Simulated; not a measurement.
Below: the phonon branches of LiBr(001) slab, 2 layers.

Level of theory: DFT PBEsol, scalar-relativistic, plane waves, PAW; PAW set soft_1. Run with cutoff 420 eV, 8×8×1 k-mesh, 4×4×1 q-mesh, fixed occupations, PAW set soft 1. Values taken over the cell's volume include its vacuum. The program's warnings: phonon interpolation lacks dipole term and symmetry narrowed by fft grid. In a sheet or slab the interpolated bending branch near Γ is rough, since the rotational sum rule isn't imposed. The interpolation holds no dipole term, so the longitudinal optical branches lack the steep rise from Γ that a polar sheet shows. The PAW files were made for PBE and serve the other functionals too. The starting cell was built on a prototype and not taken from a measurement.

Interpolated from a 4×4×1 q mesh, without the LO-TO term. The phonon branches at the labelled points (cm⁻¹):

```csv
point,branch 1,branch 2,branch 3,branch 4,branch 9,branch 10,branch 11,branch 12
Γ,0,0,0,64,224,224,248,326
halfway,31,42,68,78,225,241,343,352
X,64,64,66,66,230,230,365,365
halfway,62,62,92,92,229,229,299,299
M,61,61,89,89,240,240,244,244
halfway,40,70,80,97,233,236,309,312
Γ,0,0,0,64,224,224,248,326
```

Question: Read off the main features.

On this path the spectrum ends at 375 cm⁻¹ (between Γ and X). No branch goes imaginary on this path. With 4 atoms in the cell there are 12 branches, three of them acoustic and zero at Γ. The masses differ by a factor of 11.5 (Br against Li): the 6 top branches, three for each Li, split off, and on this path no mode lies between 125 and 207 cm⁻¹.

Run time: 5.6 min on 4 threads of Arm Neoverse V1, shared host (DFPT phonons, PBEsol, LiBr, 4 atoms, k-mesh 8×8×1, cutoff 420 eV, q-mesh 4×4×1).

[Logs are printed without paths, hosts, clocks, repeated set-up lines and the standing remarks that a program may print on its own settings, such as how far it seeks lower states.]

[Hosts, paths, dates, database ids (printed as entryN), source tags and the programs' standing remarks are cut or masked in the printed files.]
